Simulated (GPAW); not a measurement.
Computed results, one entry a study.

**Ballistic transport through a Sn chain with one Pt atom in line, from relaxation to T(E)**

The cell holds 13 atoms: 12 Sn and 1 Pt. Its edges and angles: a = 9.000 Å, b = 9.000 Å, c = 35.342 Å, α = 90.0°, β = 90.0°, γ = 90.0°. Regions: left lead, 6 atoms (6 Sn); channel, 1 atom (1 Pt); right lead, 6 atoms (6 Sn). Vacuum lies along a and b. The structure is stacked along c, and the current runs across the ab planes.

- method: GPAW LCAO, PAW setups; Landauer transmission from Green's functions with principal layers (ASE), zero bias (and 2 further levels or steps)
- program: GPAW 26.7.0
- settings of one run: DZP basis, PBE, grid spacing 0.2 Å, smearing width 0.1 eV, energies (-2, 2, 0.025) eV, broadening 0.0001 eV, 1×1×2 SCF mesh, 14 k-points along the leads, period 8.25 Å, temperature 300 K, bias (0.1, 0.2, 0.5, 1, 1.5, 2) V
- cost: 7 runs, 9.6 min in all on 1 thread of Arm Neoverse V1, shared host (the runs of this entry)
- notes: The leads kept an estimated spacing and the cell its length, so the junction may be under some tension or compression. The geometry comes from the orbital basis, which tends to overbind, and kept the symmetry of the start, so a structure of lower symmetry may lie lower. The run had no spin polarisation, so a magnetic state, which chains and small molecules with open shells often have, wasn’t tested. Spin-orbit coupling is left out, which matters for the heavy atoms here. The currents use the zero-bias T(E) throughout, which holds only while the bias is small against the distance to the nearest feature.
- conductance: 2.25 G₀
- transmission at the Fermi level, mean of the spins: 2.26
- thermopower: -1.82 μV/K

In the dzp basis the junction conducts 2.25 G₀ at 300 K, with T = 2.26 a spin at the Fermi level; the sz basis reaches that conductance within 10 %. Relaxation moved atoms by up to 0.025 Å and took the conductance from 2.19 to 2.25 G₀, as a ratio a smaller change than the step from dzp to the minimal basis.

[Hosts, paths, dates, database ids (printed as entryN), source tags and the programs' standing remarks are cut or masked in the printed files.]
